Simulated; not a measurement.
# Electron–phonon scattering in Re-Os-Os-Re stack of (111) layers

Wanted: the electron–phonon coupling λ, α²F(ω) and the phonon-limited resistivity of Re-Os-Os-Re stack of (111) layers, on meshes from cheap to dear.

Method: DFT PBEsol, scalar-relativistic, plane waves, PAW; PAW set soft_1, in the first sound run; inputs show where later runs differ.

## 1. The structure

The cell holds 4 atoms: 2 Re and 2 Os. Its edges and angles: a = 2.709 Å, b = 2.709 Å, c = 17.637 Å, α = 90.0°, β = 90.0°, γ = 120.0°. Vacuum lies along c.

As a file:

```cif
data_structure
_symmetry_space_group_name_H-M 'P 1'
_symmetry_Int_Tables_number 1
_cell_length_a 2.7095
_cell_length_b 2.7095
_cell_length_c 17.6368
_cell_angle_alpha 90.000
_cell_angle_beta 90.000
_cell_angle_gamma 120.000
_cell_volume 112.13
loop_
_atom_site_label
_atom_site_type_symbol
_atom_site_fract_x
_atom_site_fract_y
_atom_site_fract_z
_atom_site_occupancy
Re1 Re 0.00000 0.00000 0.31185 1
Os2 Os 0.33333 0.66667 0.43728 1
Os3 Os 0.66667 0.33333 0.56272 1
Re4 Re 0.00000 0.00000 0.68815 1
```

## 2. Rough relaxation

The start is far from rest, so a relaxation with loose thresholds does the first part.

The input, input.yaml:

```yaml
crystal:
  lattice:
    - [2.70946, 0.0, 0.0]
    - [-1.35473, 2.34646, 0.0]
    - [0.0, 0.0, 17.6368]
  atoms:
    - { symbol: Re, position: [0.0, 0.0, 0.31184794] }
    - { symbol: Os, position: [0.33333333, 0.66666667, 0.43728265] }
    - { symbol: Os, position: [0.66666667, 0.33333333, 0.56271735] }
    - { symbol: Re, position: [0.0, 0.0, 0.68815206] }
  periodic: [true, true, false]
kpoints:
  mp_grid: { grid: [9, 9, 1] }
hamiltonian:
  xc: pbesol
  pseudopotentials: { kind: paw, paw: { folder: soft_1 }, xc_functional: pbe }
scf:
  occupations: { method: gaussian, width: 0.1 }
output:
  forces: true
  stress: true
  eigenvalues: true
relax:
  adjacent_minimum: "off"
  f_tol: 0.05
  max_steps: 80
  cell: { stress_2d_tol: 0.02 }
```

On the command line:

```console
$ dft run input.yaml --threads 4 --pin off --max-ram 12288MiB --backend cpu --events-out ev --progress --plain --runs-dir out
```

Numbers of over 12 decimals in the logs are rounded to 6 here.

The program printed:

```text
Warning: crystal.periodic: the lattice vector that does not repeat stood 0.000° off the slab's normal, 17.637 Å along it as the deck builds it. The run solves the slab on a vector along the normal, 37.074 Å long, with every atom where it was (on the deck's vector they left 11.00 Å outside them, and the widest stretch free of ions among them is 2.21 Å). A fractional position that the run reports is one of the run's ce [...]
The last accepted step is kept in <dir> (removed where the run ends without a failure and the disk answers)
crystal.periodic: the lattice vector that does not repeat stood 0.000° off the slab's normal, 17.637 Å along it as the deck builds it. The run solves the slab on a vector along the normal, 37.074 Å long, with every atom where it was (on the deck's vector they left 11.00 Å outside them, and the widest stretch free of ions among them is 2.21 Å). A fractional position that the run reports is one of the run's cell, which [...]
Engine: dft, aarch64-unknown-linux-gnu
Pseudopotentials: kind: paw
Pseudopotential: Re, paw, valence charge 15, recommended cutoff 420 eV (normal), soft_1/Re.paw
Pseudopotential: Os, paw, valence charge 16, recommended cutoff 420 eV (normal), soft_1/Os.paw
Functional definition: PBEsol
  exchange = pbesol_x
  correlation = pbesol_c
Crystal: 4 atoms, lattice volume = 235.701 Å³
Basis set: ecut = 420 eV, 4653 PW (Γ), exchange–correlation on 40×40×500 points (8 copies of the dense FFT grid, shifted against one another)
Bands: 38, of which v1, the nominal top of the filled ones, is band 31 counted from 1 (30 counted from 0)
Symmetry: 12 space group operations
Space group: P-3m1 (ITA 164), of the structure as read, at distance tolerance 6.2e-5 Å
k-points: 12 of 81
Non-local potential: Re, projectors of the file, l = 0: 3, l = 1: 2, l = 2: 2, l = 3: 1
Non-local potential: Os, projectors of the file, l = 0: 3, l = 1: 2, l = 2: 2, l = 3: 1
PAW form: soft (Blöchl's): semilocal exchange-correlation on the pseudo side does not see the compensation charge
PAW frozen core: Re, regenerated for the run's functional, and the local potential with it (the file was generated under x = pbe(κ = 0.804, μ = 0.219515), c = pbe(β = 0.066725))
PAW frozen core: Os, regenerated for the run's functional, and the local potential with it (the file was generated under x = pbe(κ = 0.804, μ = 0.219515), c = pbe(β = 0.066725))
PAW one-centre angular grid: Re, 590 points (default); XC on 64 Gauss nodes
PAW one-centre angular grid: Os, 590 points (default); XC on 64 Gauss nodes
Initial density: superposition of atomic densities (neutral atoms: chi_scale 0, normalization atom)
Initial wavefunctions: pseudopotential atomic-orbital guess
Functional: x = pbesol(κ = 0.804, μ = 0.123457), c = pbesol(β = 0.046)
SCF iter   1: F=—  HF=-43979.930656 eV  |F-HF|=—  |Δ(HF+E_count)|=         —  Δρ=3.31e-2  dr2=5.91e0  ethr=3.10e-3  ⟨swp⟩=16.6  Hψ=3606  notcnv=0
preconditioner: auto → LDOS  [metal: Δε(μ)=0.076 eV  Ē_g=5.950 eV  σ=0.100 eV  W_gap=0.38  n_scr=24 (ndim 8)  ℏωp=13.2 eV  f_vac=0.702  D(μ)=4.30/eV (n_scr^D=20)  β→1.0]
SCF iter   2: F=—  HF=-43979.195762 eV  |F-HF|=—  |Δ(HF+E_count)|=   7.35e-1  Δρ=2.44e-2  dr2=2.75e0  ethr=3.10e-3  ⟨swp⟩=4.8  Hψ=1521  notcnv=0  defer=13
SCF iter   3: F=—  HF=-43978.633414 eV  |F-HF|=—  |Δ(HF+E_count)|=   5.62e-1  Δρ=6.13e-3  dr2=2.14e-1  ethr=3.10e-3  ⟨swp⟩=3.4  Hψ=1098  notcnv=0  defer=13
SCF iter   4: F=—  HF=-43978.602097 eV  |F-HF|=—  |Δ(HF+E_count)|=   3.13e-2  Δρ=2.01e-3  dr2=2.47e-2  ethr=3.45e-4  ⟨swp⟩=3.2  Hψ=1116  notcnv=0  defer=13
SCF iter   5: F=—  HF=-43978.598965 eV  |F-HF|=—  |Δ(HF+E_count)|=   3.13e-3  Δρ=7.07e-4  dr2=2.15e-3  ethr=3.99e-5  ⟨swp⟩=3.5  Hψ=988  notcnv=0  defer=13
SCF iter   6: F=—  HF=-43978.598955 eV  |F-HF|=—  |Δ(HF+E_count)|=   9.71e-6  Δρ=1.88e-4  dr2=1.90e-4  ethr=3.46e-6  ⟨swp⟩=3.9  Hψ=994  notcnv=0  defer=13
SCF iter   7: F=—  HF=-43978.598973 eV  |F-HF|=—  |Δ(HF+E_count)|=   1.81e-5  Δρ=3.55e-5  dr2=3.77e-6  ethr=3.06e-7  ⟨swp⟩=3.5  Hψ=855  notcnv=0  defer=13
SCF iter   8: F=—  HF=-43978.598913 eV  |F-HF|=—  |Δ(HF+E_count)|=   6.04e-5  Δρ=1.32e-5  dr2=5.26e-7  ethr=6.08e-9  ⟨swp⟩=4.7  Hψ=1253  notcnv=0  defer=13
iter 9 did not close the SCF: its close was put off until two iterations running show no level that it waits for move by more than its bar (scf_convergence_deferred on its scf_iter line)
SCF iter   9: F=-43978.598914 eV  HF=-43978.598914 eV  |F-HF|=3.99e-8  |Δ(HF+E_count)|=   7.91e-7  Δρ=3.23e-6  dr2=4.22e-8  ethr=1.61e-10  ⟨swp⟩=19.7  Hψ=3236  notcnv=0
iter 10 did not close the SCF: its close was put off until two iterations running show no level that it waits for move by more than its bar (scf_convergence_deferred on its scf_iter line)
SCF iter  10: F=-43978.598914 eV  HF=-43978.598914 eV  |F-HF|=4.82e-9  |Δ(HF+E_count)|=   5.69e-8  Δρ=5.92e-7  dr2=1.49e-9  ethr=6.81e-11  ⟨swp⟩=4.6  Hψ=1976  notcnv=0
SCF iter  11: F=-43978.598914 eV  HF=-43978.598914 eV  |F-HF|=1.38e-9  |Δ(HF+E_count)|=   4.77e-9  Δρ=1.45e-7  dr2=7.94e-11  ethr=2.40e-12  ⟨swp⟩=4.0  Hψ=1668  notcnv=0
SCF 1 converged in 11 iterations: F = -43978.598914 eV  dr2 = 7.94e-11
  greatest PAW one-centre occupation: 1.000 electrons in one spin orbital (limit 2), on the Os atom at site 2 (counted from 0), in its partial waves of l = 0
relax step   1: F+E_penalty+E_count = -43978.59891383 eV  Δ(F+E_penalty+E_count) = +0.000e0 eV  max|allowed force component| = 1.681e0 eV/Å  Δτ_max = 0.0000 Å  P = -9.046 N/m  Ω = 235.701 Å³  fix = [c, alpha, beta]  reactions: c -0.000 N/m  (11 SCF iters, dr2 threshold 1.00e-7 eV, accepted)
Crystal: 4 atoms, lattice volume = 226.335 Å³
Basis set: ecut = 420 eV, 4497 PW (Γ), exchange–correlation on 40×40×500 points (8 copies of the dense FFT grid, shifted against one another)
Initial density: handed on by an earlier stage of this run
Initial wavefunctions: those handed on with the density
iter 1 solved again at ethr=1.57e-3 eV; its pass at ethr=3.10e-3 eV (dr2=9.72e-1 eV) is discarded
SCF iter   1: F=—  HF=-43978.482593 eV  |F-HF|=—  |Δ(HF+E_count)|=         —  Δρ=1.28e-2  dr2=9.83e-1  ethr=1.57e-3  ⟨swp⟩=2.0  Hψ=3747  notcnv=0
preconditioner: auto → LDOS  [metal: Δε(μ)=0.030 eV  Ē_g=6.452 eV  σ=0.100 eV  W_gap=0.17  n_scr=24 (ndim 8)  ℏωp=13.5 eV  f_vac=0.716  D(μ)=2.27/eV (n_scr^D=14)  β→1.0]
SCF iter   2: F=—  HF=-43978.772254 eV  |F-HF|=—  |Δ(HF+E_count)|=   2.90e-1  Δρ=1.48e-2  dr2=1.99e0  ethr=1.57e-3  ⟨swp⟩=4.9  Hψ=1317  notcnv=0
[...]
SCF iter  10: F=—  HF=-43978.786624 eV  |F-HF|=—  |Δ(HF+E_count)|=   1.26e-8  Δρ=2.46e-7  dr2=2.03e-10  ethr=3.71e-12  ⟨swp⟩=4.0  Hψ=1018  notcnv=0  defer=13
SCF iter  11: F=—  HF=-43978.786624 eV  |F-HF|=—  |Δ(HF+E_count)|=  9.17e-10  Δρ=7.73e-8  dr2=8.03e-11  ethr=1.00e-12  ⟨swp⟩=3.4  Hψ=858  notcnv=0  defer=13
SCF iter  12: F=—  HF=-43978.786624 eV  |F-HF|=—  |Δ(HF+E_count)|=  2.04e-10  Δρ=2.58e-8  dr2=3.60e-12  ethr=1.00e-12  ⟨swp⟩=1.8  Hψ=548  notcnv=0  defer=13
iter 13 did not close the SCF: its close was put off until two iterations running show no level that it waits for move by more than its bar (scf_convergence_deferred on its scf_iter line)
SCF iter  13: F=-43978.786624 eV  HF=-43978.786624 eV  |F-HF|=1.60e-10  |Δ(HF+E_count)|=  5.82e-11  Δρ=1.40e-8  dr2=1.83e-12  ethr=1.00e-12  ⟨swp⟩=43.2  Hψ=4254  notcnv=0
iter 14 did not close the SCF: its close was put off until two iterations running show no level that it waits for move by more than its bar (scf_convergence_deferred on its scf_iter line)
SCF iter  14: F=-43978.786624 eV  HF=-43978.786624 eV  |F-HF|=3.57e-10  |Δ(HF+E_count)|=  1.67e-10  Δρ=5.39e-9  dr2=2.75e-13  ethr=1.00e-12  ⟨swp⟩=7.8  Hψ=2558  notcnv=0
SCF iter  15: F=-43978.786624 eV  HF=-43978.786624 eV  |F-HF|=2.40e-10  |Δ(HF+E_count)|=  1.82e-10  Δρ=9.92e-10  dr2=2.17e-15  ethr=1.00e-12  ⟨swp⟩=7.8  Hψ=2587  notcnv=0
SCF 3 converged in 15 iterations: F = -43978.786624 eV  dr2 = 2.17e-15
relax step   3: F+E_penalty+E_count = -43978.78662396 eV  Δ(F+E_penalty+E_count) = -1.877e-1 eV  max|allowed force component| = 7.595e-1 eV/Å  Δτ_max = 0.0897 Å  P = -1.389 N/m  Ω = 232.824 Å³  energy of the carried Pulay correction = +4.132e-4 eV  fix = [c, alpha, beta]  reactions: c -0.000 N/m  (15 SCF iters, accepted)
[...]
relax step   4: F+E_penalty+E_count = -43978.82275012 eV  Δ(F+E_penalty+E_count) = -3.613e-2 eV  max|allowed force component| = 4.792e-1 eV/Å  Δτ_max = 0.0835 Å  P = +1.753 N/m  Ω = 233.481 Å³  energy of the carried Pulay correction = +3.184e-4 eV  fix = [c, alpha, beta]  reactions: c +0.000 N/m  (8 SCF iters, dr2 threshold 4.00e-7 eV, accepted)
[...]
relax step   5: F+E_penalty+E_count = -43978.83453973 eV  Δ(F+E_penalty+E_count) = -1.179e-2 eV  max|allowed force component| = 2.794e-2 eV/Å  Δτ_max = 0.0141 Å  P = +0.347 N/m  Ω = 233.567 Å³  energy of the carried Pulay correction = +3.061e-4 eV  fix = [c, alpha, beta]  reactions: c +0.000 N/m  (6 SCF iters, dr2 threshold 4.00e-7 eV, accepted)
[...]
relax step   6: F+E_penalty+E_count = -43978.83461496 eV  Δ(F+E_penalty+E_count) = -7.523e-5 eV  max|allowed force component| = 4.721e-4 eV/Å  Δτ_max = 0.0017 Å  P = +0.122 N/m  Ω = 233.680 Å³  energy of the carried Pulay correction = +2.897e-4 eV  fix = [c, alpha, beta]  reactions: c +0.000 N/m  (5 SCF iters, dr2 threshold 1.09e-7 eV, accepted)
[...]
relax step   7: F+E_penalty+E_count = -43978.83461276 eV  Δ(F+E_penalty+E_count) = +2.195e-6 eV  max|allowed force component| = 4.597e-4 eV/Å  Δτ_max = 0.0001 Å  P = +0.005 N/m  Ω = 233.740 Å³  energy of the carried Pulay correction = +2.811e-4 eV  fix = [c, alpha, beta]  reactions: c +0.000 N/m  (4 SCF iters, dr2 threshold 1.35e-8 eV, accepted)
Initial wavefunctions: pseudopotential atomic-orbital guess (no wavefunctions were taken with the density)
iter 1 solved again at ethr=9.08e-8 eV; its pass at ethr=3.10e-3 eV (dr2=5.63e-5 eV) is discarded
SCF iter   1: F=—  HF=-43978.834395 eV  |F-HF|=—  |Δ(HF+E_count)|=         —  Δρ=1.03e-5  dr2=4.11e-8  ethr=9.08e-8  ⟨swp⟩=8.7  Hψ=6181  notcnv=0
SCF iter   2: F=—  HF=-43978.834346 eV  |F-HF|=—  |Δ(HF+E_count)|=   4.89e-5  Δρ=1.53e-6  dr2=4.11e-9  ethr=6.64e-11  ⟨swp⟩=6.1  Hψ=1801  notcnv=0
SCF iter   3: F=—  HF=-43978.834346 eV  |F-HF|=—  |Δ(HF+E_count)|=  2.18e-10  Δρ=7.92e-7  dr2=2.69e-9  ethr=6.63e-12  ⟨swp⟩=4.0  Hψ=1181  notcnv=0
SCF iter   4: F=—  HF=-43978.834346 eV  |F-HF|=—  |Δ(HF+E_count)|=  4.80e-10  Δρ=3.42e-7  dr2=2.51e-10  ethr=4.34e-12  ⟨swp⟩=3.8  Hψ=1006  notcnv=0
SCF iter   5: F=—  HF=-43978.834346 eV  |F-HF|=—  |Δ(HF+E_count)|=  3.64e-11  Δρ=6.76e-8  dr2=2.14e-11  ethr=1.00e-12  ⟨swp⟩=3.2  Hψ=943  notcnv=0
SCF iter   6: F=-43978.834346 eV  HF=-43978.834346 eV  |F-HF|=1.31e-10  |Δ(HF+E_count)|=  6.55e-11  Δρ=2.33e-8  dr2=1.58e-12  ethr=1.00e-12  ⟨swp⟩=16.2  Hψ=4109  notcnv=0
SCF 8 converged in 6 iterations: F = -43978.834346 eV  dr2 = 1.58e-12
relax step   8: F+E_penalty+E_count = -43978.83434607 eV  Δ(F+E_penalty+E_count) = +2.667e-4 eV  max|allowed force component| = 4.988e-4 eV/Å  Δτ_max = 0.0000 Å  P = +0.011 N/m  Ω = 233.740 Å³  fix = [c, alpha, beta]  reactions: c +0.000 N/m  stress off target by 1.11e-2 N/m on what of the cell is left free  SCF on the basis re-selected at this cell (its energy is not comparable with the rows above)  (6 SCF iters)
basis re-selected at this cell: Δ(F+E_penalty+E_count) = +2.667e-4 eV, ΔP = +0.006 N/m vs the last step (what re-selecting the basis moved, of the pressure what is left beyond the Pulay correction that the steps carried, after the strain that the cell walked since its last selection, with what the two solves' SCF thresholds leave and, on support functions, any second-order correction that the steps lacked; it is no m [...]
SCF converged after 6 iterations
Free energy (F): -43978.834346 eV
Harris-Foulkes:  -43978.834346 eV  (|F-HF|=1.31e-10)
Internal energy: -43978.821993 eV  (E = F + TS)
E sigma→0 (E₀):  -43978.828169 eV
Entropy (-TS):   -0.012353 eV (-3.088 meV/atom)
Fermi energy:    -5.197471 eV
--- Per-component energies (eV) ---
  E_band       = -2156.179432
  E_kinetic    = 2030.167831
  E_local      = -358486.437464  (includes V_loc(G=0)·N_el)
  E_nonlocal   = 566.325338
  E_hartree    = 177808.038700
  E_xc         = -1171.956752
  E_vxc        = -1069.727459  (∫ρ·V_xc dr)
  E_paw        = -34982.588174  (= ΣΔE_a)
  E_vpaw       = -812.586188  (= ΣTr[D̂ρ^β])
  E_aug_tail   = 0.001021  (compensation charges beyond the density's cutoff)
  E_ewald      = 170256.664860
  E_core_change = 0.962649  (= ΣΔE_core)
  E_smearing   = -0.012353  (= −TS)
  E_closure    = -0.000000  (closes the sum)
  Σ components = -43978.834346   (vs F -43978.834346, Δ=0.00e0)
--- Forces (eV/Å), atoms counted from 1 ---
  atom   1  Re     0.00000000     0.00000000    -0.00009876
  atom   2  Os     0.00000000     0.00000000     0.00049883
  atom   3  Os    -0.00000000    -0.00000000    -0.00049883
  atom   4  Re    -0.00000000    -0.00000000     0.00009876
  max |Σ_I F_I| component: 4.63e-18 eV/Å
--- 2D stress c σ (N/m, compression-positive) ---
        0.011091       0.000000       0.000000
        0.000000       0.011091      -0.000000
        0.000000      -0.000000       0.000000
  P = ½ c Tr σ = 0.0111 N/m
--- Band table (eV; the first three rows and the last of 12) ---
  k-point 0: bands = [... 27 lower, -7.2423, -7.2423, -7.0097, -7.0097, -5.9416, -4.9902, -4.9281, -4.9281, ... 3 higher]
  k-point 1: bands = [... 27 lower, -7.4359, -6.9983, -6.9599, -6.6369, -6.3440, -5.8654, -5.2785, -5.1195, ... 3 higher]
  k-point 2: bands = [... 27 lower, -7.0810, -6.9279, -6.7275, -6.5714, -6.1190, -5.7205, -5.1666, -4.4686, ... 3 higher]
  k-point 11: bands = [... 27 lower, -7.1275, -7.1275, -6.5233, -4.8838, -4.8838, -3.4313, -3.1660, -3.1660, ... 3 higher]
--- Relaxed structure (7 steps of the walk, 6 accepted, 1 SCFs on fresh bases) ---
  F+E_penalty+E_count = -43978.83434607 eV   max|allowed force component| = 4.988e-4 eV/Å   (the final SCF, on the basis selected at the relaxed cell)
  cell:  # Å, volume = 233.7401 Å³
    - [2.698168, 0.0, 0]
    - [-1.349084, 2.336682, 0]
    - [0, 0, 37.073601007232]
  atoms:
    - { symbol: Re, position: [3.390477507184324e-18, 9.6870785919553e-19, 0.150010] }
    - { symbol: Os, position: [0.333333, 0.666667, 0.206195] }
    - { symbol: Os, position: [0.666667, 0.333333, 0.269529] }
    - { symbol: Re, position: [-3.3904775071843223e-18, -9.6870785919553e-19, 0.325714] }
```

It took 21 s on 4 threads of Arm Neoverse V2, shared host; peak memory 0.62 GiB; 76 s of CPU time.

Relaxation path:

| step | energy less that of the first step (eV) | largest force component (eV/Å) | volume (Å³) |
| --- | --- | --- | --- |
| 1 | 0.0000 | 1.6810 | 235.70 |
| 2 | 0.3075 | 3.2838 | 226.34 |
| 3 | -0.1877 | 0.7595 | 232.82 |
| 4 | -0.2238 | 0.4792 | 233.48 |
| 5 | -0.2356 | 0.0279 | 233.57 |
| 6 | -0.2357 | 0.0005 | 233.68 |
| 7 | -0.2357 | 0.0005 | 233.74 |
| 8* | -0.2354 | 0.0005 | 233.74 |

Relaxation steps marked * repeat the geometry before them on a plane-wave basis chosen anew for their cell, so energy and pressure can jump there. Relaxation step 2 was tried and not accepted.

The run keeps the 12 symmetry operations that it works with, so distortions that break them were not tested.

| cell as run | before | after | change |
| --- | --- | --- | --- |
| a (Å) | 2.709 | 2.698 | -0.4 % |
| b (Å) | 2.709 | 2.698 | -0.4 % |

The atoms that moved most (Å, along periodic axes as changes of fractional coordinates times the final cell, across vacuum about the mean position):

| atom | dx | dy | dz | length |
| --- | --- | --- | --- | --- |
| Os2 | 0.000 | 0.000 | -0.068 | 0.068 |
| Os3 | 0.000 | 0.000 | 0.068 | 0.068 |
| Re1 | 0.000 | 0.000 | 0.061 | 0.061 |
| Re4 | 0.000 | 0.000 | -0.061 | 0.061 |

The relaxed structure:

```cif
data_structure
_symmetry_space_group_name_H-M 'P 1'
_symmetry_Int_Tables_number 1
_cell_length_a 2.6982
_cell_length_b 2.6982
_cell_length_c 37.0736
_cell_angle_alpha 90.000
_cell_angle_beta 90.000
_cell_angle_gamma 120.000
_cell_volume 233.74
loop_
_atom_site_label
_atom_site_type_symbol
_atom_site_fract_x
_atom_site_fract_y
_atom_site_fract_z
_atom_site_occupancy
Re1 Re 0.00000 0.00000 0.15001 1
Os2 Os 0.33333 0.66667 0.20619 1
Os3 Os 0.66667 0.33333 0.26953 1
Re4 Re 0.00000 0.00000 0.32571 1
```

Numbers from this step:

| Item | Value |
| --- | --- |
| metallic on mesh | yes |
| gap on the k-mesh | 0 eV |

The relaxation ends with a largest force component of 5.0e-4 eV/Å.

## 3. Relaxing cell and atoms

The structure is brought to rest under this functional.

input.yaml, the sections that differ from step 2:

```yaml
crystal:
  lattice:
    - [2.6981676514, 0.0, 0.0]
    - [-1.3490838257, 2.3366817298, 0.0]
    - [0.0, 0.0, 37.0736010072]
  atoms:
    - { symbol: Re, position: [0.0, 0.0, 0.1500102669] }
    - { symbol: Os, position: [0.3333333333, 0.6666666667, 0.2061948948] }
    - { symbol: Os, position: [0.6666666667, 0.3333333333, 0.2695290575] }
    - { symbol: Re, position: [0.0, 0.0, 0.3257136855] }
  periodic: [true, true, false]
kpoints:
  mp_grid: { grid: [12, 12, 1] }
relax:
  adjacent_minimum: "off"
  f_tol: 0.005
  max_steps: 80
  cell: { stress_2d_tol: 0.02 }
# hamiltonian, scf, output: as in step 2
```

The program printed:

```text
[the first part of the log is left out]
  E_aug_tail   = 0.001023  (compensation charges beyond the density's cutoff)
  E_ewald      = 170302.815647
  E_core_change = 0.962649  (= ΣΔE_core)
  E_smearing   = -0.017838  (= −TS)
  E_closure    = -0.000000  (closes the sum)
  Σ components = -43978.795363   (vs F -43978.795363, Δ=0.00e0)
--- Forces (eV/Å), atoms counted from 1 ---
  atom   1  Re    -0.00000000     0.00000000     0.00145542
  atom   2  Os    -0.00000000     0.00000000    -0.00185565
[...]
P = ½ c Tr σ = -0.0017 N/m
--- Band table (eV; the first three rows and the last of 19) ---
[...]
--- Relaxed structure (4 steps of the walk, 3 accepted, 1 SCFs on fresh bases) ---
[...]
cell:  # Å, volume = 233.4144 Å³
    - [2.696287, 0.0, 0]
    - [-1.348143, 2.335053, 0]
    - [0, 0, 37.0736010072]
  atoms:
    - { symbol: Re, position: [-3.6938134871747334e-19, 0, 0.149801] }
    - { symbol: Os, position: [0.333333, 0.666667, 0.206041] }
    - { symbol: Os, position: [0.666667, 0.333333, 0.269683] }
    - { symbol: Re, position: [3.6938134871747305e-19, 0, 0.325923] }
```

It took 19 s on 4 threads; peak memory 0.67 GiB; 74 s of CPU time.

Step by step:

| step | energy less that of the first step (eV) | largest force component (eV/Å) | volume (Å³) |
| --- | --- | --- | --- |
| 1 | 0.0000 | 0.0467 | 233.74 |
| 2 | 0.0022 | 0.1280 | 232.90 |
| 3 | -0.0008 | 0.0052 | 233.41 |
| 4 | -0.0008 | 0.0019 | 233.41 |
| 5 | -0.0007 | 0.0019 | 233.41 |

The log counts 1 steps on a newly chosen plane-wave basis, not all of them marked here; energy and pressure can jump at such steps. Relaxation step 2 was tried and not accepted.

| cell as run | before | after | change |
| --- | --- | --- | --- |
| a (Å) | 2.698 | 2.696 | -0.1 % |
| b (Å) | 2.698 | 2.696 | -0.1 % |

The relaxed structure:

```xyz
4
Lattice="2.6963 0.0000 0.0000 -1.3481 2.3351 0.0000 0.0000 0.0000 37.0736" Properties=species:S:1:pos:R:3
Re    0.0000    0.0000    5.5536
Os    0.0000    1.5567    7.6387
Os    1.3481    0.7784    9.9981
Re    0.0000    0.0000   12.0832
```

(Part 1 of 4 ends here.)

[Logs are printed without paths, hosts, clocks, repeated set-up lines and the standing remarks that a program may print on its own settings, such as how far it seeks lower states.]

[Hosts, paths, dates, database ids (printed as entryN), source tags and the programs' standing remarks are cut or masked in the printed files.]
